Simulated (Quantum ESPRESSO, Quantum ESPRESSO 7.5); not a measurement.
# 1T-GeI2, 1 layer: vacuum convergence

Wanted: the cheapest sound input for 1T-GeI2, 1 layer, from a series that sets result against time.

Main program and level: Quantum ESPRESSO 7.5; plane-wave DFT, PBE, GBRV ultrasoft pseudopotentials.

## Step 1: The structure

The cell holds 3 atoms: 2 I and 1 Ge. Cell: a = 4.330 Å, b = 4.330 Å, c = 25.789 Å, α = 90.0°, β = 90.0°, γ = 120.0°. It derives from GeI2. Vacuum lies along c.

This sheet is a model structure: its symmetry is held, and its stability is not tested here.

## Step 2: Ground state: 24 Å of vacuum

The first run is the reference of the series.

The input, c0.in:

```
&control
  prefix = 'c0'
  outdir = './out'
  pseudo_dir = './pseudo'
  calculation = 'scf'
  tprnfor = .true.
/
&system
  ibrav = 0
  nat = 3
  ntyp = 2
  ecutwfc = 40
  ecutrho = 200
  occupations = 'smearing'
  smearing = 'fd'
  degauss = 0.004
/
&electrons
  conv_thr = 1e-07
  mixing_beta = 0.4
  electron_maxstep = 120
  mixing_mode = 'local-TF'
/
ATOMIC_SPECIES
  I   126.9045  i_pbe_v1.uspp.F.UPF
  Ge  72.6300  ge_pbe_v1.4.uspp.F.UPF
CELL_PARAMETERS angstrom
  4.33000000000000 0.00000000000000 0.00000000000000
  -2.16500000000000 3.74988999838662 0.00000000000000
  0.00000000000000 0.00000000000000 25.78885438199983
ATOMIC_POSITIONS crystal
  I   0.666666666667 0.333333333333 0.465317296466
  Ge  0.000000000000 0.000000000000 0.500000000000
  I   0.333333333333 0.666666666667 0.534682703534
K_POINTS automatic
  6 6 1 0 0 0
```

Started as:

```bash
$ OMP_NUM_THREADS=1 mpirun -n 4 pw.x -nk 2 -in c0.in > c0.out
```

The program printed:

```text
Program PWSCF v.7.5 starts
[citation notice left out]

     Parallel version (MPI & OpenMP), running on       4 processor cores
     Number of MPI processes:                 4
     Threads/MPI process:                     1

     MPI processes distributed on     1 nodes
[...]
Current dimensions of program PWSCF are:
     Max number of different atomic species (ntypx) = 10
     Max number of k-points (npk) =  40000
     Max angular momentum in pseudopotentials (lmaxx) =  4
     Message from routine setup:
     using ibrav=0 with symmetry is DISCOURAGED, use correct ibrav instead

     K-points division:     npool     =       2
     R & G space division:  proc/nbgrp/npool/nimage =       2
     Subspace diagonalization in iterative solution of the eigenvalue problem:
     a serial algorithm will be used

     Parallelization info
     --------------------
     sticks:   dense  smooth     PW     G-vecs:    dense   smooth      PW
     Min         462     372    105                67520    48374    7587
     Max         463     373    106                67531    48387    7598
     Sum         925     745    211               135051    96761   15185

     Using Slab Decomposition

     bravais-lattice index     =            0
     lattice parameter (alat)  =       8.1825  a.u.
     unit-cell volume          =    2825.7587 (a.u.)^3
     number of atoms/cell      =            3
     number of atomic types    =            2
     number of electrons       =        28.00
     number of Kohn-Sham states=           18
     kinetic-energy cutoff     =      40.0000  Ry
     charge density cutoff     =     200.0000  Ry
     scf convergence threshold =      1.0E-07
     mixing beta               =       0.4000
     number of iterations used =            8  local-TF  mixing
     Exchange-correlation=  SLA  PW   PBX  PBC
                           (   1   4   3   4   0   0   0)

     celldm(1)=   8.182514  celldm(2)=   0.000000  celldm(3)=   0.000000
     celldm(4)=   0.000000  celldm(5)=   0.000000  celldm(6)=   0.000000

     crystal axes: (cart. coord. in units of alat)
               a(1) = (   1.000000   0.000000   0.000000 )
               a(2) = (  -0.500000   0.866025   0.000000 )
               a(3) = (   0.000000   0.000000   5.955856 )

     reciprocal axes: (cart. coord. in units 2 pi/alat)
               b(1) = (  1.000000  0.577350 -0.000000 )
               b(2) = (  0.000000  1.154701  0.000000 )
               b(3) = (  0.000000 -0.000000  0.167902 )

     PseudoPot. # 1 for I  read from file:
     ./pseudo/i_pbe_v1.uspp.F.UPF
     Pseudo is Ultrasoft + core correction, Zval =  7.0
     Generated by new atomic code, or converted to UPF format
     Using radial grid of  893 points,  6 beta functions with:
                l(1) =   0
                l(2) =   0
                l(3) =   1
                l(4) =   1
                l(5) =   2
                l(6) =   2
     Q(r) pseudized with  8 coefficients,  rinner =    1.500   1.500   1.500
                                                       1.500   1.500

     PseudoPot. # 2 for Ge read from file:
     ./pseudo/ge_pbe_v1.4.uspp.F.UPF
     Pseudo is Ultrasoft + core correction, Zval = 14.0
     Generated by new atomic code, or converted to UPF format
     Using radial grid of  873 points,  6 beta functions with:
                l(1) =   0
                l(2) =   0
                l(3) =   1
                l(4) =   1
                l(5) =   2
                l(6) =   2
     Q(r) pseudized with  8 coefficients,  rinner =    1.400   1.400   1.400
                                                       1.400   1.400

     atomic species   valence    mass     pseudopotential
     I                 7.00   126.90450     I ( 1.00)
     Ge               14.00    72.63000     Ge( 1.00)

     12 Sym. Ops., with inversion, found

   Cartesian axes

     site n.     atom                  positions (alat units)
         1        I      tau(   1) = (   0.5000000   0.2886751   2.7713626  )
         2        Ge     tau(   2) = (   0.0000000   0.0000000   2.9779278  )
         3        I      tau(   3) = (  -0.0000000   0.5773503   3.1844929  )

     number of k points=     7  Fermi-Dirac smearing, width (Ry)=  0.0040
                       cart. coord. in units 2pi/alat
        k(    1) = (   0.0000000   0.0000000   0.0000000), wk =   0.0555556
        k(    2) = (   0.0000000   0.1924501   0.0000000), wk =   0.3333333
        k(    3) = (   0.0000000   0.3849002   0.0000000), wk =   0.3333333
        k(    4) = (   0.0000000  -0.5773503   0.0000000), wk =   0.1666667
        k(    5) = (   0.1666667   0.2886751   0.0000000), wk =   0.3333333
        k(    6) = (   0.1666667   0.4811252   0.0000000), wk =   0.6666667
        k(    7) = (   0.3333333   0.5773503   0.0000000), wk =   0.1111111

     Dense  grid:   135051 G-vectors     FFT dimensions: (  40,  40, 225)

     Smooth grid:    96761 G-vectors     FFT dimensions: (  36,  36, 200)

     Estimated max dynamical RAM per process >     156.34 MB

     Estimated total dynamical RAM >     592.38 MB

     Check: negative core charge=   -0.000002

     Initial potential from superposition of free atoms

     starting charge      27.9989, renormalised to      28.0000

     negative rho (up, down):  4.244E-04 0.000E+00
     Starting wfcs are   17 randomized atomic wfcs +    1 random wfcs

     total cpu time spent up to now is        1.0 secs

     per-process dynamical memory:    55.5 Mb

     Self-consistent Calculation

     iteration #  1     ecut=    40.00 Ry     beta= 0.40
     Davidson diagonalization with overlap
     ethr =  1.00E-02,  avg # of iterations =  4.9

     Threshold (ethr) on eigenvalues was too large:
     Diagonalizing with lowered threshold

     Davidson diagonalization with overlap
     ethr =  4.89E-05,  avg # of iterations =  5.3

     negative rho (up, down):  4.815E-05 0.000E+00

     total cpu time spent up to now is        2.2 secs

     total energy              =    -344.74798491 Ry
     estimated scf accuracy    <       0.01407957 Ry

     iteration #  2     ecut=    40.00 Ry     beta= 0.40
[...]
negative rho (up, down):  3.535E-05 0.000E+00

[...]
total energy              =    -344.74618837 Ry
     estimated scf accuracy    <       0.00757295 Ry

     iteration #  3     ecut=    40.00 Ry     beta= 0.40
[...]
negative rho (up, down):  1.823E-06 0.000E+00

[...]
total energy              =    -344.74689932 Ry
     estimated scf accuracy    <       0.00032705 Ry

     iteration #  4     ecut=    40.00 Ry     beta= 0.40
[...]
negative rho (up, down):  8.502E-08 0.000E+00

[...]
total energy              =    -344.74693570 Ry
     estimated scf accuracy    <       0.00013531 Ry

     iteration #  5     ecut=    40.00 Ry     beta= 0.40
[...]
negative rho (up, down):  1.484E-08 0.000E+00

[...]
total energy              =    -344.74694256 Ry
     estimated scf accuracy    <       0.00005930 Ry

     iteration #  6     ecut=    40.00 Ry     beta= 0.40
[...]
negative rho (up, down):  8.447E-06 0.000E+00

[...]
total energy              =    -344.74693987 Ry
     estimated scf accuracy    <       0.00003558 Ry

     iteration #  7     ecut=    40.00 Ry     beta= 0.40
[...]
negative rho (up, down):  4.596E-04 0.000E+00

[...]
total energy              =    -344.74693502 Ry
     estimated scf accuracy    <       0.00001650 Ry

     iteration #  8     ecut=    40.00 Ry     beta= 0.40
[...]
negative rho (up, down):  4.069E-04 0.000E+00

[...]
total energy              =    -344.74693734 Ry
     estimated scf accuracy    <       0.00000422 Ry

     iteration #  9     ecut=    40.00 Ry     beta= 0.40
[...]
negative rho (up, down):  2.078E-04 0.000E+00

[...]
total energy              =    -344.74693711 Ry
     estimated scf accuracy    <       0.00000216 Ry

     iteration # 10     ecut=    40.00 Ry     beta= 0.40
[...]
negative rho (up, down):  1.611E-04 0.000E+00

[...]
total energy              =    -344.74693743 Ry
     estimated scf accuracy    <       0.00000015 Ry

     iteration # 11     ecut=    40.00 Ry     beta= 0.40
[...]
negative rho (up, down):  1.656E-04 0.000E+00

[...]
End of self-consistent calculation

          k = 0.0000 0.0000 0.0000 ( 12057 PWs)   bands (ev):

   -26.9612 -26.9612 -26.9103 -26.9073 -26.9073 -18.4138 -14.6482  -8.0083
    -6.5333  -6.5333  -6.2907  -6.2907  -5.1148  -4.8611  -0.9200   0.3156
     0.3156   1.7515

          k = 0.0000 0.1925 0.0000 ( 12062 PWs)   bands (ev):

   -26.9630 -26.9597 -26.9084 -26.9080 -26.9075 -18.1670 -14.7398  -9.5138
    -7.6668  -7.4424  -5.7613  -5.0169  -4.0096  -3.6833  -1.0079  -0.0821
     0.3541   1.9004

          k = 0.0000 0.3849 0.0000 ( 12066 PWs)   bands (ev):

   -26.9667 -26.9566 -26.9093 -26.9080 -26.9045 -17.4708 -15.1874 -11.1817
    -8.4842  -7.8024  -5.6590  -4.0751  -4.0460  -2.4122  -0.4950   1.1179
     1.6785   2.6500

          k = 0.0000-0.5774 0.0000 ( 12110 PWs)   bands (ev):

   -26.9687 -26.9550 -26.9099 -26.9082 -26.9026 -16.7605 -15.8360 -11.7328
    -8.7666  -7.8392  -5.7042  -4.4626  -3.8242  -1.8661   0.1712   2.1741
     2.8982   2.9616

          k = 0.1667 0.2887 0.0000 ( 12074 PWs)   bands (ev):

   -26.9648 -26.9583 -26.9088 -26.9080 -26.9056 -17.6919 -14.9899 -10.9453
    -8.6470  -7.1062  -5.3841  -4.9898  -3.6676  -2.8753  -0.1989   0.6534
     0.7398   2.4376

          k = 0.1667 0.4811 0.0000 ( 12072 PWs)   bands (ev):

   -26.9663 -26.9574 -26.9096 -26.9085 -26.9028 -16.8694 -15.6047 -12.1090
    -8.6152  -7.6335  -5.3716  -4.7108  -3.5816  -2.3285   0.5329   1.2684
     2.4679   2.9206

[...]
the Fermi energy is    -1.4567 ev

!    total energy              =    -344.74693744 Ry
     estimated scf accuracy    <       0.00000002 Ry
     smearing contrib. (-TS)   =      -0.00000643 Ry
     internal energy E=F+TS    =    -344.74693101 Ry

     The total energy is F=E-TS. E is the sum of the following terms:
     one-electron contribution =   -1219.25515710 Ry
     hartree contribution      =     620.07970734 Ry
     xc contribution           =    -155.60515558 Ry
     ewald contribution        =     410.03367433 Ry

     convergence has been achieved in  11 iterations

     negative rho (up, down):  1.656E-04 0.000E+00

     Forces acting on atoms (cartesian axes, Ry/au):

     atom    1 type  1   force =     0.00000000    0.00000000   -0.19588601
     atom    2 type  2   force =     0.00000000   -0.00000000    0.00000000
     atom    3 type  1   force =     0.00000000   -0.00000000    0.19588601

     Total force =     0.277025     Total SCF correction =     0.000088

[...]
=------------------------------------------------------------------------------=
   JOB DONE.
=------------------------------------------------------------------------------=
```

The job ended after 9.8 s (4 MPI ranks of AMD EPYC 9R45, shared host; peak memory 0.62 GiB).

This step gave:

```
free energy                          : -4690.5210 eV
Fermi energy                         : -1.457 eV
valence top, on the run's zero       : -1.866 eV
conduction bottom, on the run's zero : -1.008 eV
gap by band count                    : 0.8583 eV
```

The program's own clock; routines nest. Time by routine:

```csv
routine,wall time (s),calls
PWSCF,9.16,1
electrons,7.91,1
c_bands,2.61,12
cegterg,2.32,48
sum_band,2.17,12
h_psi,1.94,195
fftw,1.86,5098
vloc_psi,1.69,195
newd,1.59,12
mix_rho,1.28,12
ffts,1.03,1254
init_run,0.93,1
fft,0.43,166
v_of_rho,0.39,12
```

The run needed 11 iterations to bring the estimated error under 1e-07 Ry; the largest force on any atom, held or free, is 5.04 eV/Å, so this geometry is far from relaxed and its levels are not those of the real material.

## Step 3: Electrostatic potential

The vacuum level is read from the electrostatic potential (plot_num = 11), averaged over planes.

The input, c0.pot.in:

```
&inputpp
  prefix = 'c0'
  outdir = './out'
  filplot = 'c0.pot.dat'
  plot_num = 11
/
```

Started as:

```bash
$ OMP_NUM_THREADS=1 mpirun -n 4 pp.x -in c0.pot.in > c0.pot.out
```

The program printed:

```text
[banner, memory and clock lines left out]
Program POST-PROC v.7.5 starts

          URL

     ./out/c0.save/

     IMPORTANT: XC functional enforced from input :
     Exchange-correlation= PBE
                           (   1   4   3   4   0   0   0)
     Any further DFT definition will be discarded
     Please, verify this is what you really want

     Check: negative core charge=   -0.000002

     negative rho (up, down):  1.656E-04 0.000E+00

     Calling punch_plot, plot_num =  11
     Writing data to file  c0.pot.dat
     Message from routine chdens:
     namelist plot not found or invalid, exiting
```

Elapsed: 1.3 s, on 4 MPI ranks; peak memory 0.15 GiB.

Numbers from this step:

- potential in the middle of the vacuum, over the valence top: 4.371 eV

Electrostatic potential energy of an electron; zero at the highest filled level of the SCF mesh. The potential energy, planar mean by z:

```csv
z (Å),"potential energy, planar mean (eV)"
0,4.37
1,4.37
2,4.37
3,4.37
4,4.37
5,4.37
6,4.37
7,4.37
8,4.37
9,4.36
10,4.20
11,1.47
12,-13.8
13,-11.2
14,-11.6
15,2.79
16,4.28
17,4.36
18,4.37
19,4.37
20,4.37
21,4.37
22,4.37
23,4.37
24,4.37
25,4.37
```

Inside the slab this potential holds the local part of the pseudopotentials, which can be repulsive at the nuclei; only its value in the vacuum has a meaning of its own.

## Step 4: Ground state: 18 Å of vacuum

c2.in is the input of step 2 with these lines changed:

```diff
@@ -1,3 +1,3 @@
 &control
-  prefix = 'c0'
+  prefix = 'c2'
   outdir = './out'
@@ -29,7 +29,7 @@
   -2.16500000000000 3.74988999838662 0.00000000000000
-  0.00000000000000 0.00000000000000 25.78885438199983
+  0.00000000000000 0.00000000000000 19.78885438199983
 ATOMIC_POSITIONS crystal
-  I   0.666666666667 0.333333333333 0.465317296466
+  I   0.666666666667 0.333333333333 0.454801466839
   Ge  0.000000000000 0.000000000000 0.500000000000
-  I   0.333333333333 0.666666666667 0.534682703534
+  I   0.333333333333 0.666666666667 0.545198533161
 K_POINTS automatic
```

Started as:

```bash
$ OMP_NUM_THREADS=1 mpirun -n 4 pw.x -nk 2 -in c2.in > c2.out
```

The program printed:

```text
[banner, memory and clock lines left out]
Program PWSCF v.7.5 starts
[...]
Message from routine setup:
[...]
number of electrons       =        28.00
     number of Kohn-Sham states=           18
     kinetic-energy cutoff     =      40.0000  Ry
     charge density cutoff     =     200.0000  Ry
[...]
number of k points=     7  Fermi-Dirac smearing, width (Ry)=  0.0040
[...]
Dense  grid:   103717 G-vectors     FFT dimensions: (  40,  40, 180)
[...]
negative rho (up, down):  3.078E-04 0.000E+00
     Starting wfcs are   17 randomized atomic wfcs +    1 random wfcs
[...]
negative rho (up, down):  1.792E-05 0.000E+00
[...]
estimated scf accuracy    <       0.01407716 Ry
[...]
negative rho (up, down):  5.870E-06 0.000E+00
[...]
estimated scf accuracy    <       0.00756403 Ry
[...]
negative rho (up, down):  7.575E-08 0.000E+00
[...]
estimated scf accuracy    <       0.00031152 Ry
[...]
estimated scf accuracy    <       0.00012546 Ry
[...]
estimated scf accuracy    <       0.00005117 Ry
[...]
negative rho (up, down):  1.959E-07 0.000E+00
[...]
estimated scf accuracy    <       0.00002740 Ry
[...]
negative rho (up, down):  9.567E-05 0.000E+00
[...]
estimated scf accuracy    <       0.00000902 Ry
[...]
negative rho (up, down):  7.547E-05 0.000E+00
[...]
estimated scf accuracy    <       0.00000103 Ry
[...]
negative rho (up, down):  1.007E-04 0.000E+00
[...]
estimated scf accuracy    <       0.00000048 Ry
[...]
negative rho (up, down):  1.140E-04 0.000E+00
[...]
the Fermi energy is    -0.6965 ev
!    total energy              =    -344.74693954 Ry
     estimated scf accuracy    <       0.00000003 Ry
     smearing contrib. (-TS)   =      -0.00000642 Ry
     internal energy E=F+TS    =    -344.74693312 Ry
[...]
one-electron contribution =    -902.75096937 Ry
     hartree contribution      =     462.60820620 Ry
     xc contribution           =    -155.60512358 Ry
     ewald contribution        =     251.00095363 Ry
     convergence has been achieved in  10 iterations
     negative rho (up, down):  1.140E-04 0.000E+00
[...]
Total force =     0.277029     Total SCF correction =     0.000124
[...]
```

The job ended after 7.5 s (4 MPI ranks; peak memory 0.61 GiB; 29 s of CPU time).

Read from the output:

| Quantity | Value |
| --- | --- |
| free energy | -4690.5211 eV |
| Fermi energy | -0.6965 eV |
| valence top, on the run's zero | -1.106 eV |
| conduction bottom, on the run's zero | -0.2475 eV |
| gap by band count | 0.8584 eV |

The program's own clock; routines nest. Time by routine:

```csv
routine,wall time (s),calls
PWSCF,6.82,1
electrons,5.54,1
c_bands,1.9,11
cegterg,1.68,44
sum_band,1.51,11
h_psi,1.41,178
fftw,1.37,4750
vloc_psi,1.25,178
newd,1.12,11
init_run,1.02,1
mix_rho,0.84,11
ffts,0.81,1129
fft,0.52,153
hinit0,0.46,1
```

## Step 5: Electrostatic potential

The input, c2.pot.in:

```
&inputpp
  prefix = 'c2'
  outdir = './out'
  filplot = 'c2.pot.dat'
  plot_num = 11
/
```

Started as:

```bash
$ OMP_NUM_THREADS=1 mpirun -n 4 pp.x -in c2.pot.in > c2.pot.out
```

The job ended after 1.4 s (4 MPI ranks; peak memory 0.12 GiB; 4.7 s of CPU time).

This step gave:

- potential in the middle of the vacuum, over the valence top: 4.370 eV

Counted from each run's own zero (the valence top), the vacuum level differs from the first run's by -1 meV.

(Part 1 of 2 ends here.)

[Logs are printed without paths, hosts, clocks, repeated set-up lines and the standing remarks that a program may print on its own settings, such as how far it seeks lower states.]

[Hosts, paths, dates, database ids (printed as entryN), source tags and the programs' standing remarks are cut or masked in the printed files.]

[Maps of the electrostatic potential energy from the unnamed code leave out the sawtooth potential of an applied field or a dipole correction, so their vacuum need not be flat; planar profiles and work functions include it.]
